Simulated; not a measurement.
# Metal on semiconductor: SiC/MoS2/Zr, part 2 of 2

Aim: where the metal's Fermi level sits in the semiconductor's gap in SiC/MoS2/Zr, and what the stack passes. The semiconductor is SiC zinc blende(111), undoped, with its far face capped by hydrogen, and the metal is Zr hcp(0001), with MoS2 3R layers between them (two layers in the relaxed core). After relaxation the nearest pair at the metal is Zr–S at 2.61 Å, along the normal. The common net has a side of 3.097 Å, which strains the semiconductor by +0.0 %, the layer between by -2.3 % and the metal by -4.1 %, against typed lattice constants near PBE's. The first steps treat the bulk crystals alone.

PBE+D3(BJ) DFT, plane waves, PAW files (the session's first sound run).

So far. Step 4 (Relaxation): The largest force component on a free atom ends at 0.021 eV/Å. At one or more of this run's solves the program warned of density in the dipole ramp over its bound, where dipole, forces and levels can be off. Step 5 (The contact's transmission, atomic planes in the …): The semiconductor's channels close between -1.35 and +0.05 eV.

## 6. The contact's transmission, atomic planes in the barrier 6, gap between the electrodes 14.17 Å

System of this step: SiC/MoS2/Zr. The cell holds 39 atoms: 10 C, 10 Si, 4 S, 2 Mo, 12 Zr and 1 H. Cell: a = 3.097 Å, b = 3.097 Å, c = 95.296 Å, α = 90.0°, β = 90.0°, γ = 120.0°. Regions: left electrode, 20 atoms (10 C and 10 Si); barrier, 6 atoms (4 S and 2 Mo); right electrode, 12 atoms (12 Zr). Vacuum lies along c.

A thicker layer between them.

input.yaml

```yaml
crystal:
  lattice:
    - [3.097, 0.0, 0.0]
    - [-1.5485, 2.6820806755, 0.0]
    - [0.0, 0.0, 95.2956283114]
  atoms:
    - { symbol: C, position: [0.66666667, 0.33333333, 0.1584542782] }
    - { symbol: Si, position: [0.0, 0.0, 0.1649879298] }
    - { symbol: C, position: [0.0, 0.0, 0.1847656244] }
    - { symbol: Si, position: [0.33333333, 0.66666667, 0.191299276] }
    - { symbol: C, position: [0.33333333, 0.66666667, 0.2110769706] }
    - { symbol: Si, position: [0.66666667, 0.33333333, 0.2176106221] }
    - { symbol: C, position: [0.66666667, 0.33333333, 0.2373883168] }
    - { symbol: Si, position: [0.0, 0.0, 0.2439219683] }
[... 27 atom lines left out ...]
    - { symbol: Zr, position: [0.33333333, 0.66666667, 0.7980286926] }
    - { symbol: Zr, position: [0.66666667, 0.33333333, 0.8255587207] }
    - { symbol: Zr, position: [0.33333333, 0.66666667, 0.8530887487] }
    - { symbol: H, position: [0.66666667, 0.33333333, 0.1469112513] }
kpoints:
  mp_grid: { grid: [12, 12, 1] }
scf:
  occupations: { method: fermi_dirac, width: 0.1 }
  max_iter: 150
hamiltonian:
  xc: pbe
efield:
  axis: 3
  dipole_correction: true
output:
  transmission:
    kmesh: [18, 18]
    e_range: [-2.5, 2.5]
    de: 0.05
    leads: [[8, 10], [32, 34]]
  dos: { projected: true, e_range: [-6, 5], de: 0.05 }
  write_potential: true
  write_density: true
  volumetric_format: npy
```

On the command line:

```bash
$ dft run input.yaml --threads 4 --pin off --max-ram 12288MiB --backend cpu --events-out ev --progress --plain --runs-dir out
```

Wall time 6.1 min (4 threads of Intel Xeon Platinum 8559C (Emerald Rapids), shared host); peak memory 4.8 GiB; 22 min of CPU time.

This step gave:

```
free energy                      : -72616.4290 eV
Fermi energy                     : 8.516 eV
potential step in the lower lead : 43 meV
potential step in the upper lead : 22.4 meV
work function, upper face        : 4.288 eV
work function, lower face        : 2.903 eV
dipole moment                    : -0.06358 e·Å
dipole field                     : -0.01453 V/Å
```

One spin. The transmission, zone mean by energy, zero at the Fermi level:

```csv
energy (eV),"transmission, zone mean"
-2.50,0.00291
-2.35,0.00843
-2.25,0.0212
-2.10,6.6e-5
-1.95,2.6e-4
-1.80,1.0e-5
-1.70,0
-1.55,0
-1.40,0
-1.30,0
-1.15,0
-1.00,0
-0.90,0
-0.75,0
-0.60,0
-0.45,0
-0.35,0
-0.20,0
-0.05,0
0.00,0
0.05,2.8e-7
0.20,3.7e-7
0.35,0
0.45,0
0.60,1.2e-5
0.75,4.7e-4
0.90,0.00127
1.00,0.00354
1.15,0.00690
1.30,0.0242
1.40,0.0347
1.55,0.137
1.70,0.0598
1.80,0.0595
1.90,0.118
1.95,0.111
2.10,0.165
2.25,0.202
2.35,0.191
2.50,0.123
```

One spin. Table of open channels, zone mean by energy, zero at the Fermi level:

```csv
energy (eV),lower lead,upper lead
-2.400,1.14,0.704
-2.200,0.806,0.861
-2.000,0.620,0.775
-1.800,0.435,0.608
-1.600,0.269,0.608
-1.400,0.102,0.806
-1.200,0,0.935
-1.000,0,1.15
-0.800,0,1.27
-0.600,0,1.36
-0.400,0,0.843
-0.200,0,0.664
0.000,0,0.830
0.200,0.0278,1.26
0.400,0.0648,1.25
0.600,0.120,1.27
0.800,0.176,1.14
1.000,0.213,1.10
1.200,0.306,0.858
1.400,0.343,1.02
1.600,0.398,1.15
1.800,0.491,1.24
2.000,0.528,1.16
2.200,0.602,1.05
2.400,0.676,1.13
```

Projected DOS an atom over height of the atomic layer and energy from the Fermi level. Layers: H C Si C Si C Si C Si C Si C Si C Si C Si C Si C Si S Mo S S Mo S Zr Zr Zr Zr Zr Zr Zr Zr Zr Zr Zr Zr; projections on atoms miss part of the total, and the computed bands can run out at the top of the range; a column is the mean of 3 neighbouring layers, the last of those left over.

Values in states/eV, 22 rows by 13 columns, each cell a mean:
```
0.09 0.14 0.17 0.13 0.17 0.14 0.22 0.88 0.71 0.76 0.74 0.75 0.92
0.04 0.09 0.09 0.09 0.11 0.13 0.20 0.66 1.28 1.24 1.17 1.17 1.32
0.02 0.07 0.08 0.08 0.09 0.10 0.20 0.87 0.70 1.13 1.28 1.31 1.12
0.01 0.04 0.05 0.05 0.06 0.06 0.14 0.98 1.33 1.46 1.44 1.42 1.34
0.01 0.04 0.06 0.05 0.06 0.07 0.19 1.08 0.36 1.56 1.51 1.50 1.62
0.00 0.01 0.01 0.01 0.01 0.02 0.09 0.31 0.21 1.59 1.66 1.66 1.63
0.00 0.00 0.00 0.00 0.02 0.07 0.28 0.75 0.19 1.02 0.72 0.74 1.26
0.00 0.00 0.00 0.00 0.00 0.00 0.01 0.07 0.12 1.10 1.11 1.10 1.14
0.00 0.00 0.00 0.00 0.00 0.00 0.00 0.01 0.10 1.39 1.41 1.40 1.51
0.03 0.02 0.01 0.01 0.00 0.00 0.00 0.06 0.16 1.21 1.29 1.30 1.29
0.14 0.17 0.12 0.19 0.07 0.03 0.01 0.18 0.45 0.85 0.90 0.89 0.79
0.20 0.33 0.23 0.36 0.18 0.15 0.02 0.63 0.90 1.40 1.29 1.29 1.32
0.24 0.51 0.34 0.48 0.30 0.32 0.05 0.79 0.43 1.25 1.23 1.23 1.23
0.34 0.66 0.45 0.61 0.42 0.49 0.10 0.38 0.91 0.86 0.99 0.98 0.91
0.32 0.62 0.38 0.59 0.45 0.59 0.18 0.86 0.78 0.46 0.73 0.73 0.51
0.33 0.61 0.47 0.61 0.44 0.66 0.29 0.75 0.87 0.26 0.28 0.29 0.22
0.36 0.65 0.49 0.60 0.45 0.62 0.41 0.88 0.80 0.19 0.16 0.16 0.17
0.31 0.63 0.51 0.60 0.52 0.64 0.44 0.85 0.77 0.11 0.13 0.14 0.11
0.33 0.57 0.42 0.55 0.45 0.58 0.47 0.94 0.86 0.09 0.09 0.09 0.09
0.32 0.44 0.35 0.44 0.39 0.52 0.50 0.73 0.58 0.10 0.09 0.09 0.07
0.30 0.35 0.33 0.39 0.33 0.44 0.48 0.54 0.85 0.07 0.05 0.05 0.02
0.40 0.32 0.32 0.38 0.31 0.41 0.44 0.53 0.73 0.04 0.00 0.00 0.00
```
Columns: height of the atomic layer (Å) from 14.9 to 78.7 (not evenly spaced); rows upwards: energy from the Fermi level (eV) from -6 to 2.4.

The semiconductor's channels close between -1.30 and +0.05 eV. In the worse lead the potential repeats within 43 meV, which the program flags as too much for a lead, so a field runs through the lead, as a polar stacking gives, or the lead is short.

## 7. T(E) from the semiconductor into the metal, atomic planes in the barrier 9, gap between the electrodes 20.23 Å

System of this step: SiC/MoS2/Zr. The cell holds 42 atoms: 10 C, 10 Si, 6 S, 3 Mo, 12 Zr and 1 H. Cell: a = 3.097 Å, b = 3.097 Å, c = 101.357 Å, α = 90.0°, β = 90.0°, γ = 120.0°. Regions: left electrode, 20 atoms (10 C and 10 Si); barrier, 9 atoms (6 S and 3 Mo); right electrode, 12 atoms (12 Zr). Vacuum lies along c.

input.yaml

```yaml
crystal:
  lattice:
    - [3.097, 0.0, 0.0]
    - [-1.5485, 2.6820806755, 0.0]
    - [0.0, 0.0, 101.3573974684]
  atoms:
    - { symbol: C, position: [0.66666667, 0.33333333, 0.1489777794] }
    - { symbol: Si, position: [0.0, 0.0, 0.1551206801] }
    - { symbol: C, position: [0.0, 0.0, 0.1737155522] }
    - { symbol: Si, position: [0.33333333, 0.66666667, 0.1798584529] }
    - { symbol: C, position: [0.33333333, 0.66666667, 0.1984533249] }
    - { symbol: Si, position: [0.66666667, 0.33333333, 0.2045962257] }
    - { symbol: C, position: [0.66666667, 0.33333333, 0.2231910977] }
    - { symbol: Si, position: [0.0, 0.0, 0.2293339984] }
[... 30 atom lines left out ...]
    - { symbol: Zr, position: [0.0, 0.0, 0.810107766] }
    - { symbol: Zr, position: [0.33333333, 0.66666667, 0.8359913363] }
    - { symbol: Zr, position: [0.0, 0.0, 0.8618749065] }
    - { symbol: H, position: [0.66666667, 0.33333333, 0.1381250935] }
kpoints:
  mp_grid: { grid: [12, 12, 1] }
scf:
  occupations: { method: fermi_dirac, width: 0.1 }
  max_iter: 150
hamiltonian:
  xc: pbe
efield:
  axis: 3
  dipole_correction: true
output:
  transmission:
    kmesh: [18, 18]
    e_range: [-2.5, 2.5]
    de: 0.05
    leads: [[8, 10], [35, 37]]
  dos: { projected: true, e_range: [-6, 5], de: 0.05 }
  write_potential: true
  write_density: true
  volumetric_format: npy
```

The job ended after 6.5 min (4 threads; peak memory 5.4 GiB; 25 min of CPU time).

The semiconductor's channels close between -1.30 and +0.05 eV. In the worse lead the potential repeats within 43 meV, which the program flags as too much for a lead, so a field runs through the lead, as a polar stacking gives, or the lead is short.

## 8. Side by side

Times are for 4 threads of Intel Xeon Platinum 8559C (Emerald Rapids), shared host. The series side by side:

```csv
no.,gap between the electrodes (Å),potential step in the lower lead (meV),time,memory (GiB)
1,8.11,44.5,3.4 min,4.2
2,14.17,43,6.1 min,4.8
3,20.23,43.1,6.5 min,5.4
```

The runs together. The transmission, zone mean by energy, zero at the Fermi level:

```csv
energy (eV),8.11,14.17,20.23
-2.400,0.0170,0.00503,0.00514
-2.200,4.7e-4,0.00341,8.7e-4
-2.000,2.2e-4,3.0e-5,2.5e-4
-1.800,1.4e-4,1.0e-5,1.0e-4
-1.600,0,0,0
-1.400,0,0,0
-1.200,0,0,0
-1.000,0,0,0
-0.800,0,0,0
-0.600,0,0,0
-0.400,0,0,0
-0.200,0,0,0
0.000,0,0,0
0.200,5.5e-4,3.7e-7,1.6e-8
0.400,0,0,0
0.600,0.00699,1.2e-5,2.2e-7
0.800,0.0477,5.5e-4,1.0e-5
0.950,0.109,0.00196,6.7e-5
1.000,0.0669,0.00354,2.6e-4
1.200,0.114,0.0134,0.00664
1.400,0.134,0.0347,0.0567
1.450,0.141,0.0898,0.0398
1.550,0.117,0.137,0.0448
1.600,0.102,0.116,0.0486
1.800,0.135,0.0595,0.0590
1.900,0.161,0.118,0.138
2.000,0.245,0.102,0.131
2.150,0.341,0.151,0.200
2.200,0.294,0.162,0.142
2.250,0.270,0.202,0.135
2.400,0.183,0.164,0.124
```

## 9. The first cell with another functional, cutoff 500 eV

This step: r2SCAN DFT, plane waves, PAW files; ballistic transmission by layer matching between semi-infinite leads.

System of this step: SiC/MoS2/Zr. The cell holds 36 atoms: 10 C, 10 Si, 2 S, 1 Mo, 12 Zr and 1 H. Its edges and angles: a = 3.097 Å, b = 3.097 Å, c = 89.234 Å, α = 90.0°, β = 90.0°, γ = 120.0°. Regions: left electrode, 20 atoms (10 C and 10 Si); barrier, 3 atoms (2 S and 1 Mo); right electrode, 12 atoms (12 Zr). Vacuum lies along c.

r2SCAN opens the gap somewhat, so the first cell is run again with it to see how the barriers share the change.

input.yaml

```yaml
crystal:
  lattice:
    - [3.097, 0.0, 0.0]
    - [-1.5485, 2.6820806755, 0.0]
    - [0.0, 0.0, 89.2338591545]
  atoms:
    - { symbol: C, position: [0.66666667, 0.33333333, 0.1692182782] }
    - { symbol: Si, position: [0.0, 0.0, 0.1761957689] }
    - { symbol: C, position: [0.0, 0.0, 0.1973169875] }
    - { symbol: Si, position: [0.33333333, 0.66666667, 0.2042944782] }
    - { symbol: C, position: [0.33333333, 0.66666667, 0.2254156967] }
    - { symbol: Si, position: [0.66666667, 0.33333333, 0.2323931875] }
    - { symbol: C, position: [0.66666667, 0.33333333, 0.253514406] }
    - { symbol: Si, position: [0.0, 0.0, 0.2604918968] }
[... 24 atom lines left out ...]
    - { symbol: Zr, position: [0.66666667, 0.33333333, 0.7843085257] }
    - { symbol: Zr, position: [0.0, 0.0, 0.8137087035] }
    - { symbol: Zr, position: [0.66666667, 0.33333333, 0.8431088812] }
    - { symbol: H, position: [0.66666667, 0.33333333, 0.1568911188] }
kpoints:
  mp_grid: { grid: [12, 12, 1] }
scf:
  occupations: { method: fermi_dirac, width: 0.1 }
  max_iter: 150
hamiltonian:
  xc: r2scan
efield:
  axis: 3
  dipole_correction: true
output:
  transmission:
    kmesh: [18, 18]
    e_range: [-2.5, 2.5]
    de: 0.05
    leads: [[8, 10], [29, 31]]
  dos: { projected: true, e_range: [-6, 5], de: 0.05 }
  write_potential: true
  write_density: true
  volumetric_format: npy
```

Run time: 7.2 min. Hardware: 4 threads; peak memory 6.3 GiB; 28 min of CPU time.

Numbers from this step:

```
free energy                      : -66048.8599 eV
Fermi energy                     : 8.351 eV
channels of the upper lead       : 0.6451
potential step in the upper lead : 24.3 meV
work function, upper face        : 4.363 eV
work function, lower face        : 2.734 eV
dipole moment                    : -0.07477 e·Å
dipole field                     : -0.01825 V/Å
```

One spin. Transmission, zone mean against energy, zero at the Fermi level:

```csv
energy (eV),"transmission, zone mean"
-2.50,4.8e-4
-2.35,2.8e-4
-2.25,9.8e-5
-2.10,5.9e-5
-1.95,2.0e-5
-1.80,0
-1.70,0
-1.55,0
-1.40,0
-1.30,0
-1.15,0
-1.00,0
-0.90,0
-0.75,0
-0.60,0
-0.45,0
-0.35,0
-0.20,0
-0.05,0
0.00,0
0.05,2.9e-4
0.20,0
0.35,0
0.45,0
0.60,0
0.75,0.0338
0.90,0.0719
1.00,0.0880
1.15,0.0876
1.25,0.127
1.30,0.123
1.40,0.0922
1.55,0.106
1.70,0.0969
1.80,0.142
1.95,0.144
2.10,0.244
2.20,0.315
2.25,0.309
2.35,0.273
2.50,0.190
```

One spin. The open channels, zone mean by energy, zero at the Fermi level:

```csv
energy (eV),lower lead,upper lead
-2.400,0.620,0.917
-2.200,0.435,0.830
-2.000,0.287,0.645
-1.800,0.139,0.664
-1.600,0,0.645
-1.400,0,0.769
-1.200,0,1.09
-1.000,0,1.38
-0.800,0,1.42
-0.600,0,1.08
-0.400,0,0.713
-0.200,0,0.627
0.000,0,0.645
0.200,0.0278,1.26
0.400,0.0648,1.17
0.600,0.120,1.30
0.800,0.176,1.18
1.000,0.213,1.12
1.200,0.306,0.969
1.400,0.306,0.877
1.600,0.343,0.997
1.800,0.472,1.06
2.000,0.528,1.27
2.200,0.602,1.15
2.400,0.639,1.11
```

Projected DOS an atom over height of the atomic layer and energy from the Fermi level. Layers: H C Si C Si C Si C Si C Si C Si C Si C Si C Si C Si S Mo S Zr Zr Zr Zr Zr Zr Zr Zr Zr Zr Zr Zr; projections on atoms miss part of the total, and the computed bands can run out at the top of the range; a column is the mean of 3 neighbouring layers, the last of those left over.

Values in states/eV, 22 rows by 12 columns, each cell a mean:
```
0.09 0.13 0.16 0.10 0.13 0.13 0.20 0.28 0.65 0.69 0.69 0.90
0.04 0.09 0.11 0.12 0.13 0.12 0.20 0.59 0.97 0.96 0.95 1.13
0.03 0.08 0.08 0.06 0.09 0.13 0.24 0.85 1.27 1.29 1.30 1.20
0.02 0.07 0.08 0.08 0.08 0.07 0.14 0.76 1.09 1.18 1.17 1.00
0.01 0.04 0.04 0.03 0.05 0.06 0.15 0.89 1.45 1.39 1.42 1.50
0.00 0.02 0.04 0.04 0.04 0.04 0.15 0.97 1.47 1.44 1.39 1.45
0.00 0.00 0.01 0.01 0.02 0.04 0.15 0.49 1.23 1.18 1.23 1.36
0.00 0.00 0.00 0.00 0.01 0.03 0.12 0.42 0.83 0.59 0.58 1.04
0.00 0.00 0.00 0.00 0.00 0.00 0.02 0.22 1.19 1.29 1.29 1.20
0.00 0.00 0.00 0.00 0.00 0.00 0.01 0.14 1.30 1.30 1.29 1.42
0.00 0.00 0.00 0.00 0.00 0.00 0.00 0.03 1.03 1.11 1.11 1.04
0.11 0.12 0.07 0.11 0.03 0.02 0.00 0.11 0.90 0.86 0.86 0.86
0.18 0.27 0.20 0.31 0.15 0.10 0.01 0.29 1.29 1.30 1.29 1.25
0.24 0.45 0.29 0.43 0.27 0.29 0.06 0.83 1.19 1.15 1.16 1.15
0.28 0.56 0.40 0.54 0.34 0.39 0.09 0.54 0.72 0.96 0.96 0.77
0.34 0.65 0.40 0.60 0.45 0.57 0.15 0.74 0.35 0.44 0.44 0.35
0.30 0.56 0.40 0.57 0.41 0.62 0.26 0.68 0.19 0.22 0.23 0.19
0.34 0.60 0.46 0.57 0.43 0.61 0.36 0.63 0.15 0.16 0.15 0.15
0.31 0.61 0.49 0.59 0.48 0.60 0.42 0.80 0.10 0.11 0.12 0.09
0.30 0.58 0.45 0.56 0.46 0.56 0.43 0.71 0.09 0.08 0.08 0.08
0.31 0.48 0.36 0.46 0.40 0.54 0.52 0.68 0.09 0.08 0.07 0.07
0.32 0.37 0.33 0.40 0.34 0.45 0.48 0.78 0.07 0.05 0.05 0.02
```
Columns: height of the atomic layer (Å) from 14.9 to 72.6 (not evenly spaced); rows upwards: energy from the Fermi level (eV) from -6 to 2.7.

The semiconductor's channels close between -1.65 and +0.05 eV. In the worse lead the potential repeats within 43 meV, which the program flags as too much for a lead, so a field runs through the lead, as a polar stacking gives, or the lead is short.

## 10. A check of the settings

This step: r2SCAN DFT, plane waves, PAW files; ballistic transmission by layer matching between semi-infinite leads; changed: total_charge = 1, accuracy = "high", hamiltonian.xc = "r2scan".

This run repeats an earlier one, its twin (the mis run, 3 atomic planes between the electrodes), with three settings changed (hamiltonian.xc, total_charge, accuracy; files written aside). It is meant to test how much rests on the functional, what a charged cell does and how the run responds. Where the input is shown as a difference, that is against the step before, not the twin.

input.yaml, as its differences from that of step 9:

```diff
@@ -62 +62,3 @@
   volumetric_format: npy
+total_charge: 1
+accuracy: high
```

Run time: 0.02 s. Hardware: 4 threads; peak memory 0.039 GiB.

The program refused the input before any cycle.

The program's message: “Error: efield: with total_charge ≠ 0 without external_charges — the saw-weighted dipole of a charged cell depends on the ramp position (the isolated-slab reference a dipole correction restores does no …”

## 11. What came out

```yaml
valence_edge_of_the_semiconductor_lead_against_the_fermi_level_3_planes: -1.35 eV
conduction_edge_of_the_semiconductor_lead_against_the_fermi_level_3_planes: +0.05 eV
valence_edge_of_the_semiconductor_lead_against_the_fermi_level_6_planes: -1.30 eV
conduction_edge_of_the_semiconductor_lead_against_the_fermi_level_6_planes: +0.05 eV
valence_edge_of_the_semiconductor_lead_against_the_fermi_level_9_planes: -1.30 eV
conduction_edge_of_the_semiconductor_lead_against_the_fermi_level_9_planes: +0.05 eV
valence_edge_of_the_semiconductor_lead_against_the_fermi_level_r2scan: -1.65 eV
conduction_edge_of_the_semiconductor_lead_against_the_fermi_level_r2scan: +0.05 eV
```

The metal's Fermi level lies in the gap of the semiconductor, 0.05 eV under the first conduction channel and 1.35 eV over the last valence one, as read in the lead, away from the contact; bands can bend on the way there. The edges are read from the typed mesh and energy grid, to 0.05 eV at best; the semiconductor's potential still steps by 44 meV a period, so they depend on where the lead is cut. Adding 6 atomic planes to the layer under the metal moves the conduction edge by +0.00 eV, about one grid step or less. r2SCAN moves the edges to -1.65 and +0.05 eV, 1.70 eV apart on the grid against 1.40 eV. The semiconductor is undoped and only a few nanometres thick, with its far face capped by hydrogen. A semilocal functional narrows gaps, and the two barriers add up to the gap, so their sum is too small. No spin-orbit coupling, phonons, disorder or image charges enter; the interfaces are ordered, one cell wide and lattice-matched by strain. Semilocal gaps are too small, which can bring a band edge of the barrier nearer to the Fermi level than it is.

[Logs are printed without paths, hosts, clocks, repeated set-up lines and the standing remarks that a program may print on its own settings, such as how far it seeks lower states.]

[Hosts, paths, dates, database ids (printed as entryN), source tags and the programs' standing remarks are cut or masked in the printed files.]
